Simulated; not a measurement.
# CdF2/Li2S: short-period superlattices, part 3 of 5

How do the layer thicknesses change the gap of CdF2/Li2S? The crystals are CdF2 fluorite(111) and Li2S fluorite(111), on a common net of side 3.96 Å (+2.0 % and -1.9 % against typed lattice constants near PBE's). Layer spacings come from each crystal relaxed along the normal on that net, and the joins take bond lengths estimated from both crystals. The stacks are then relaxed. The first steps treat the bulk crystals alone.

PBE DFT, plane waves, PAW files (the session's first sound run).

So far, gap on path (eV): step 3 (band edges, strain 0.0201, crystal CdF2 fluorite(111)) 2.88; step 5 (band edges, strain -0.0192, crystal Li2S fluorite(111)) 3.34.

**6. Relaxation, stack CdF2 9 / Li2S 9, atomic layers of each crystal 9×9**

System of this step: CdF2 (9) / Li2S (9). The cell holds 18 atoms: 6 F, 3 Cd, 6 Li and 3 S. Cell: a = 3.960 Å, b = 3.960 Å, c = 19.184 Å, α = 90.0°, β = 90.0°, γ = 120.0°. Regions: 0: CdF2, 9 atoms (6 F and 3 Cd); 1: Li2S, 9 atoms (6 Li and 3 S). The structure's axis is c.

The stack is relaxed at a fixed cell, since the spacings at the joins were only estimated. The total length stays as laid.

The input, input.yaml:

```yaml
crystal:
  lattice:
    - [3.96, 0.0, 0.0]
    - [-1.98, 3.429460599, 0.0]
    - [0.0, 0.0, 19.1841502118]
  atoms:
    - { symbol: F, position: [0.0, 0.0, 0.0] }
    - { symbol: Cd, position: [0.3333333333, 0.6666666667, 0.0394202313] }
    - { symbol: F, position: [0.6666666667, 0.3333333333, 0.0788404627] }
    - { symbol: F, position: [0.3333333333, 0.6666666667, 0.1602706268] }
    - { symbol: Cd, position: [0.6666666667, 0.3333333333, 0.1996908581] }
    - { symbol: F, position: [0.0, 0.0, 0.2391110894] }
    - { symbol: F, position: [0.6666666667, 0.3333333333, 0.3205412536] }
    - { symbol: Cd, position: [0.0, 0.0, 0.3599614849] }
    - { symbol: F, position: [0.3333333333, 0.6666666667, 0.3993817162] }
    - { symbol: Li, position: [0.0, 0.0, 0.4828738118] }
    - { symbol: S, position: [0.3333333333, 0.6666666667, 0.5266253052] }
    - { symbol: Li, position: [0.6666666667, 0.3333333333, 0.5703767986] }
    - { symbol: Li, position: [0.3333333333, 0.6666666667, 0.6559308257] }
    - { symbol: S, position: [0.6666666667, 0.3333333333, 0.6996823191] }
    - { symbol: Li, position: [0.0, 0.0, 0.7434338125] }
    - { symbol: Li, position: [0.6666666667, 0.3333333333, 0.8289878396] }
    - { symbol: S, position: [0.0, 0.0, 0.872739333] }
    - { symbol: Li, position: [0.3333333333, 0.6666666667, 0.9164908264] }
kpoints:
  mp_grid: { grid: [8, 8, 2] }
scf:
  occupations: { method: fixed }
  max_iter: 120
hamiltonian:
  xc: pbe
output:
  eigenvalues: false
  forces: true
relax:
  f_tol: 0.02
  max_steps: 40
```

Launch:

```console
> dft run input.yaml --threads 4 --pin off --max-ram 10240MiB --backend cpu --events-out ev --progress --plain --runs-dir out
```

Numbers of over 12 decimals in the logs are rounded to 6 here.

What it wrote:

```text
Warning: the atoms were moved onto the symmetric positions of the space group found under crystal.symmetry.tolerance 1.0e-5 (fractional; no operation is sought that the atoms, as they stand in a round, miss by more than twice it, and no atom is moved by as much as it), and the run uses the moved positions. Before a round's move an operation carried an atom to 1.64e-4 Å from where it should land, the largest such dist [...]
settings of this run that can trade accuracy for cost: output.eigenvalues: false. Do not mix this run's numbers with those of runs without the same settings; the input reference describes each key
[...]
Crystal: 18 atoms, lattice volume = 260.533 Å³
Basis set: ecut = 420 eV, 5141 PW (Γ), exchange–correlation on 54×54×270 points (8 copies of the dense FFT grid, shifted against one another)
Bands: 87, of which v1, the nominal top of the filled ones, is band 69 counted from 1 (68 counted from 0)
Symmetry: 12 space group operations
[...]
k-points: 20 of 128
[...]
SCF iter   1: F=—  HF=-33559.288799 eV  |F-HF|=—  |Δ(HF+E_count)|=         —  Δρ=4.78e-3  dr2=5.99e-1  ethr=1.77e-3  ⟨swp⟩=4.8  Hψ=5158  notcnv=0  defer=315
[...]
SCF iter   7: F=-33559.164126 eV  HF=-33559.164119 eV  |F-HF|=7.42e-6  |Δ(HF+E_count)|=   1.20e-5  Δρ=5.82e-5  dr2=8.22e-6  ethr=7.25e-9  ⟨swp⟩=2.3  Hψ=5542  notcnv=0
SCF 1 converged in 7 iterations: F = -33559.164126 eV  dr2 = 8.22e-6
[...]
relax step   1: F+E_penalty+E_count = -33559.16412600 eV  Δ(F+E_penalty+E_count) = +0.000e0 eV  max|allowed force component| = 1.752e0 eV/Å  Δτ_max = 0.0000 Å  (7 SCF iters, dr2 threshold 1.00e-5 eV, accepted)
[...]
SCF iter   7: F=-33560.411792 eV  HF=-33560.411802 eV  |F-HF|=9.93e-6  |Δ(HF+E_count)|=   1.35e-5  Δρ=7.11e-5  dr2=3.00e-5  ethr=7.25e-8  ⟨swp⟩=2.0  Hψ=5140  notcnv=0
SCF 2 converged in 7 iterations: F = -33560.411792 eV  dr2 = 3.00e-5
relax step   2: F+E_penalty+E_count = -33560.41179217 eV  Δ(F+E_penalty+E_count) = -1.248e0 eV  max|allowed force component| = 8.595e-1 eV/Å  Δτ_max = 0.1952 Å  (7 SCF iters, dr2 threshold 1.00e-4 eV, accepted)
[...]
SCF iter   7: F=-33560.752613 eV  HF=-33560.752618 eV  |F-HF|=5.65e-6  |Δ(HF+E_count)|=   2.36e-5  Δρ=8.40e-5  dr2=1.26e-5  ethr=2.62e-8  ⟨swp⟩=4.0  Hψ=4907  notcnv=0
SCF 3 converged in 7 iterations: F = -33560.752613 eV  dr2 = 1.26e-5
relax step   3: F+E_penalty+E_count = -33560.75261274 eV  Δ(F+E_penalty+E_count) = -3.408e-1 eV  max|allowed force component| = 2.800e-1 eV/Å  Δτ_max = 0.1986 Å  (7 SCF iters, dr2 threshold 4.62e-5 eV, accepted)
[...]
relax step   4: F+E_penalty+E_count = -33560.78447595 eV  Δ(F+E_penalty+E_count) = -3.186e-2 eV  max|allowed force component| = 1.589e-1 eV/Å  Δτ_max = 0.2000 Å  (7 SCF iters, dr2 threshold 8.32e-6 eV, accepted)
[...]
relax step   5: F+E_penalty+E_count = -33560.79930119 eV  Δ(F+E_penalty+E_count) = -1.483e-2 eV  max|allowed force component| = 2.148e-2 eV/Å  Δτ_max = 0.0559 Å  (6 SCF iters, dr2 threshold 2.68e-6 eV, accepted)
SCF iter   1: F=—  HF=-33560.799706 eV  |F-HF|=—  |Δ(HF+E_count)|=         —  Δρ=2.85e-4  dr2=2.47e-4  ethr=1.88e-6  ⟨swp⟩=2.3  Hψ=2756  notcnv=0  defer=260
[...]
SCF iter   6: F=-33560.799424 eV  HF=-33560.799424 eV  |F-HF|=2.17e-9  |Δ(HF+E_count)|=   4.93e-9  Δρ=2.29e-6  dr2=1.93e-8  ethr=7.25e-11  ⟨swp⟩=4.0  Hψ=4828  notcnv=0
SCF 6 converged in 6 iterations: F = -33560.799424 eV  dr2 = 1.93e-8
relax step   6: F+E_penalty+E_count = -33560.79942367 eV  Δ(F+E_penalty+E_count) = -1.225e-4 eV  max|allowed force component| = 7.968e-3 eV/Å  Δτ_max = 0.0045 Å  (6 SCF iters, accepted)
SCF converged after 6 iterations
Free energy (F): -33560.799424 eV
[...]
Internal energy: -33560.799424 eV  (E = F + TS)
E sigma→0 (E₀):  -33560.799424 eV
Fermi energy:    5.006167 eV
[...]
--- Forces (eV/Å), atoms counted from 1 ---
  atom   1  F      0.00000000     0.00000000     0.00291661
  atom   2  Cd     0.00000000     0.00000000    -0.00796760
  atom   3  F      0.00000000    -0.00000000     0.00547358
  atom   4  F      0.00000000     0.00000000     0.00279968
  atom   5  Cd    -0.00000000     0.00000000     0.00000000
  atom   6  F      0.00000000    -0.00000000    -0.00279968
  atom   7  F     -0.00000000     0.00000000    -0.00547358
  atom   8  Cd     0.00000000    -0.00000000     0.00796760
  atom   9  F      0.00000000    -0.00000000    -0.00291661
  atom  10  Li    -0.00000000    -0.00000000    -0.00055628
  atom  11  S      0.00000000    -0.00000000     0.00008299
  atom  12  Li    -0.00000000     0.00000000     0.00046703
  atom  13  Li     0.00000000    -0.00000000     0.00275913
  atom  14  S      0.00000000    -0.00000000     0.00000000
  atom  15  Li     0.00000000     0.00000000    -0.00275913
  atom  16  Li     0.00000000    -0.00000000    -0.00046703
  atom  17  S      0.00000000     0.00000000    -0.00008299
  atom  18  Li    -0.00000000     0.00000000     0.00055628
  max |Σ_I F_I| component: 4.16e-17 eV/Å
--- Relaxed structure (6 steps of the walk, 6 accepted, 0 SCFs on fresh bases) ---
  F+E_penalty+E_count = -33560.79942367 eV   max|allowed force component| = 7.968e-3 eV/Å
  atoms:
    - { symbol: F, position: [-8.150501038066489e-18, 3.2602004152266262e-18, 0.015744] }
    - { symbol: Cd, position: [0.333333, 0.666667, 0.048517] }
    - { symbol: F, position: [0.666667, 0.333333, 0.083042] }
    - { symbol: F, position: [0.333333, 0.666667, 0.164938] }
    - { symbol: Cd, position: [0.666667, 0.333333, 0.199687] }
    - { symbol: F, position: [2.4178653627686414e-18, -9.671461451074579e-19, 0.234435] }
    - { symbol: F, position: [0.666667, 0.333333, 0.316332] }
    - { symbol: Cd, position: [4.7103390285311735e-18, -1.8841356114125203e-18, 0.350856] }
    - { symbol: F, position: [0.333333, 0.666667, 0.383629] }
    - { symbol: Li, position: [-1.4237421692362245e-17, 5.694968676944881e-18, 0.510388] }
    - { symbol: S, position: [0.333333, 0.666667, 0.538425] }
    - { symbol: Li, position: [0.666667, 0.333333, 0.578323] }
    - { symbol: Li, position: [0.333333, 0.666667, 0.661020] }
    - { symbol: S, position: [0.666667, 0.333333, 0.699687] }
    - { symbol: Li, position: [2.6317144290148374e-18, -1.0526857716059351e-18, 0.738353] }
    - { symbol: Li, position: [0.666667, 0.333333, 0.821051] }
    - { symbol: S, position: [6.104588025378101e-18, -2.4418352101512334e-18, 0.860948] }
    - { symbol: Li, position: [0.333333, 0.666667, 0.888985] }
[...]
```

Run time: 21 s. Hardware: 4 threads of Intel Xeon Platinum 8488C (Sapphire Rapids), shared host; peak memory 1.1 GiB.

The steps of the relaxation:

| step | energy less that of the first step (eV) | largest force component (eV/Å) |
| --- | --- | --- |
| 1 | 0.0000 | 1.7520 |
| 2 | -1.2477 | 0.8595 |
| 3 | -1.5885 | 0.2800 |
| 4 | -1.6203 | 0.1589 |
| 5 | -1.6352 | 0.0215 |
| 6 | -1.6353 | 0.0080 |

The run keeps the 12 symmetry operations that it works with, so distortions that break them were not tested.

The atoms that moved most (Å):

| atom | dx | dy | dz | length |
| --- | --- | --- | --- | --- |
| Li10 | 0.000 | 0.000 | 0.528 | 0.528 |
| Li18 | 0.000 | 0.000 | -0.528 | 0.528 |
| F9 | 0.000 | 0.000 | -0.302 | 0.302 |
| F1 | 0.000 | 0.000 | 0.302 | 0.302 |
| S11 | 0.000 | 0.000 | 0.226 | 0.226 |
| S17 | 0.000 | 0.000 | -0.226 | 0.226 |
| Cd8 | 0.000 | 0.000 | -0.175 | 0.175 |
| Cd2 | 0.000 | 0.000 | 0.175 | 0.175 |

Final coordinates:

```cif
data_structure
_symmetry_space_group_name_H-M 'P 1'
_symmetry_Int_Tables_number 1
_cell_length_a 3.9600
_cell_length_b 3.9600
_cell_length_c 19.1842
_cell_angle_alpha 90.000
_cell_angle_beta 90.000
_cell_angle_gamma 120.000
_cell_volume 260.53
loop_
_atom_site_label
_atom_site_type_symbol
_atom_site_fract_x
_atom_site_fract_y
_atom_site_fract_z
_atom_site_occupancy
F1 F 0.00000 0.00000 0.01574 1
Cd2 Cd 0.33333 0.66667 0.04852 1
F3 F 0.66667 0.33333 0.08304 1
F4 F 0.33333 0.66667 0.16494 1
Cd5 Cd 0.66667 0.33333 0.19969 1
F6 F 0.00000 0.00000 0.23443 1
F7 F 0.66667 0.33333 0.31633 1
Cd8 Cd 0.00000 0.00000 0.35086 1
F9 F 0.33333 0.66667 0.38363 1
Li10 Li 0.00000 0.00000 0.51039 1
S11 S 0.33333 0.66667 0.53842 1
Li12 Li 0.66667 0.33333 0.57832 1
Li13 Li 0.33333 0.66667 0.66102 1
S14 S 0.66667 0.33333 0.69969 1
Li15 Li 0.00000 0.00000 0.73835 1
Li16 Li 0.66667 0.33333 0.82105 1
S17 S 0.00000 0.00000 0.86095 1
Li18 Li 0.33333 0.66667 0.88899 1
```

Numbers from this step:

| Item | Value |
| --- | --- |
| free energy | -33560.7994 eV |
| Fermi energy | 5.006 eV |

The largest force component on a free atom ends at 0.0080 eV/Å.

**7. Band edges of the superlattice, atomic layers of each crystal 9×9**

The band edges of this cell are searched, off the mesh as well. The next step's energy window follows from its gap.

The input, input.yaml:

```yaml
crystal:
  lattice:
    - [3.96, 0.0, 0.0]
    - [-1.98, 3.429460599, 0.0]
    - [0.0, 0.0, 19.1841502118]
  atoms:
    - { symbol: F, position: [0.0, 0.0, 0.015744208] }
    - { symbol: Cd, position: [0.3333333333, 0.6666666667, 0.0485173248] }
    - { symbol: F, position: [0.6666666667, 0.3333333333, 0.083041582] }
    - { symbol: F, position: [0.3333333333, 0.6666666667, 0.1649381803] }
    - { symbol: Cd, position: [0.6666666667, 0.3333333333, 0.1996865886] }
    - { symbol: F, position: [0.0, 0.0, 0.2344349969] }
    - { symbol: F, position: [0.6666666667, 0.3333333333, 0.3163315952] }
    - { symbol: Cd, position: [0.0, 0.0, 0.3508558524] }
    - { symbol: F, position: [0.3333333333, 0.6666666667, 0.3836289692] }
    - { symbol: Li, position: [0.0, 0.0, 0.5103877662] }
    - { symbol: S, position: [0.3333333333, 0.6666666667, 0.5384249192] }
    - { symbol: Li, position: [0.6666666667, 0.3333333333, 0.5783225589] }
    - { symbol: Li, position: [0.3333333333, 0.6666666667, 0.6610201195] }
    - { symbol: S, position: [0.6666666667, 0.3333333333, 0.6996865886] }
    - { symbol: Li, position: [0.0, 0.0, 0.7383530577] }
    - { symbol: Li, position: [0.6666666667, 0.3333333333, 0.8210506184] }
    - { symbol: S, position: [0.0, 0.0, 0.860948258] }
    - { symbol: Li, position: [0.3333333333, 0.6666666667, 0.888985411] }
kpoints:
  mp_grid: { grid: [8, 8, 2] }
  band_path: { path: [VBM, CBM], npoints: 24 }
scf:
  occupations: { method: fixed }
  max_iter: 120
hamiltonian:
  xc: pbe
output:
  eigenvalues: true
  write_potential: true
  write_density: true
  volumetric_format: npy
  elf: true
```

What it wrote:

```text
[...]
Crystal: 18 atoms, lattice volume = 260.533 Å³
Basis set: ecut = 420 eV, 5141 PW (Γ)
Bands: 87, of which v1, the nominal top of the filled ones, is band 69 counted from 1 (68 counted from 0)
Symmetry: 12 space group operations
[...]
k-points: 20 of 128
[...]
SCF iter   1: F=—  HF=-33560.862289 eV  |F-HF|=—  |Δ(HF+E_count)|=         —  Δρ=2.30e-3  dr2=2.09e-1  ethr=1.77e-3  ⟨swp⟩=5.0  Hψ=5512  notcnv=0  defer=320
[...]
SCF iter  10: F=-33560.799971 eV  HF=-33560.799971 eV  |F-HF|=1.14e-9  |Δ(HF+E_count)|=   1.12e-7  Δρ=4.32e-6  dr2=3.57e-8  ethr=7.25e-11  ⟨swp⟩=3.8  Hψ=3896  notcnv=0
SCF 1 converged in 10 iterations: F = -33560.799971 eV  dr2 = 3.57e-8
[...]
SCF converged after 10 iterations
Free energy (F): -33560.799971 eV
[...]
Internal energy: -33560.799971 eV  (E = F + TS)
E sigma→0 (E₀):  -33560.799971 eV
Fermi energy:    5.006099 eV
[...]
--- Band table (eV; the first three rows and the last of 20) ---
  k-point 0: bands = [... 65 lower, 4.7742, 4.8273, 5.0061, 5.0061, 5.8374, 6.6148, 8.2291, 10.2570, ... 14 higher]
  k-point 1: bands = [... 65 lower, 4.7742, 4.7742, 5.0061, 5.0061, 6.0134, 6.4699, 8.2760, 10.1316, ... 14 higher]
  k-point 2: bands = [... 65 lower, 4.6247, 4.6258, 4.9207, 4.9437, 6.2405, 6.8393, 8.4161, 10.5618, ... 14 higher]
  k-point 19: bands = [... 65 lower, 3.7093, 3.9272, 4.5781, 4.6851, 8.6009, 8.6028, 10.2103, 10.2265, ... 14 higher]
```

Elapsed: 23 s, on 4 threads; peak memory 1.1 GiB; 90 s of CPU time.

Numbers from this step:

```
free energy         : -33560.8000 eV
gap on the k-mesh   : 0.8313 eV
gap on path         : 0.8313 eV, by band count; negative where bands overlap
edge places on path : 0, 0.01365 1/A along the path
```

The electronic bands at the labelled points (eV, zero at the Fermi level (highest filled level under fixed occupations); v1 is the highest filled band, c1 the lowest empty one):

| point | v4 | v3 | v2 | v1 | c1 | c2 | c3 | c4 |
| --- | --- | --- | --- | --- | --- | --- | --- | --- |
| VBM | -0.23 | -0.18 | 0.00 | 0.00 | 0.83 | 1.61 | 3.22 | 5.25 |
| halfway | -0.23 | -0.18 | 0.00 | 0.00 | 0.83 | 1.61 | 3.22 | 5.25 |
| CBM | -0.23 | -0.18 | 0.00 | 0.00 | 0.83 | 1.61 | 3.22 | 5.25 |

ELF in the ca plane at fractional y = 0.000, with atoms of F and Cd and Li and S within 0.2 Å of it. It is the smooth field of the valence electrons, not physical close to the nuclei.

Ten even steps from '0' (0.04 × 1e-1) to '9' (9.76 × 1e-1), each cell a mean:
```
77862000026877612576421001883000000000783278
77520000002677401344210000000111000121000268
22100000000122000111000002345542002455420146
00000000000000000000010014678763113677752013
00000000000000011000120014788874114788763100
00000000000000001000110014788864114788763001
00000000000000000000000003567753113577641125
55200000001354200222100000012331001343100157
88741000015888512455320000340000000000241278
66862000037757713687531003995000000001994178
```
Columns run along c (16.0 Å, from fractional 0.00 to 0.83 of the cell), rows up along a (4.0 Å). Atoms in or near the plane, at fractional coordinates: F at (0.02, 0.00), F at (0.23, 0.00), Cd at (0.35, 0.00), Li at (0.51, 0.00), Li at (0.74, 0.00).

Valence density in the ca plane at fractional y = 0.000, with atoms of F and Cd and Li and S within 0.2 Å of it. It is the smooth field of the valence electrons, not physical close to the nuclei.

Ten steps, logarithmic in the rise over the least value, from '0' (0 e/Å³) to '9' (22 e/Å³), each cell a mean:
```
00001477522689741000365100000000365112333331
00000234211356420000011000000000010011233321
00000111000112100000001100000001100001122110
00011100000000000000011111000111110000011000
00111110000000000000011211000112110000000000
00011110000000000000011111000111110000000000
00000100000011100000011110000011100000111100
00000122100233210000000000000000000001223210
00001356421478631000143000000000143112333321
00001588632699851000476200000000476212321331
```
Columns run along c (16.0 Å, from fractional 0.11 to 0.94 of the cell), rows up along a (4.0 Å). Atoms in or near the plane, at fractional coordinates: F at (0.23, 0.00), Cd at (0.35, 0.00), Li at (0.51, 0.00), Li at (0.74, 0.00), S at (0.86, 0.00).

Electrostatic potential energy in the ca plane at fractional y = 0.000, with atoms of F and Cd and Li and S within 0.2 Å of it. With pseudopotentials it is smooth inside the atoms' cores, unlike the true potential.

Ten even steps from '0' (-28 eV) to '9' (10 eV), each cell a mean:
```
04999999981007742013688852148999999862158850
69999999998689863235789887689999999987689984
99999999999999987778999999999999999999999998
88899999888999999999999999999999999999999999
87889999878899999999999999988999999889999999
88889999888899999999999999988999999899999999
98999999989999998889999999999999999999999999
99999999999999975457899988889999999998889987
27999999994138852123788874368999999974468961
03999999970006731002588840038999999851048840
```
Columns run along c (16.0 Å, from fractional 0.03 to 0.86 of the cell; values clipped at the 3rd and 97th percentile), rows up along a (4.0 Å). Atoms in or near the plane, at fractional coordinates: F at (0.23, 0.00), Cd at (0.35, 0.00), Li at (0.51, 0.00), Li at (0.74, 0.00), S at (0.86, 0.00).

The searched edges give 0.831 eV, as on the mesh.

[end of part 3 of 5]

[Logs are printed without paths, hosts, clocks, repeated set-up lines and the standing remarks that a program may print on its own settings, such as how far it seeks lower states.]

[Hosts, paths, dates, database ids (printed as entryN), source tags and the programs' standing remarks are cut or masked in the printed files.]
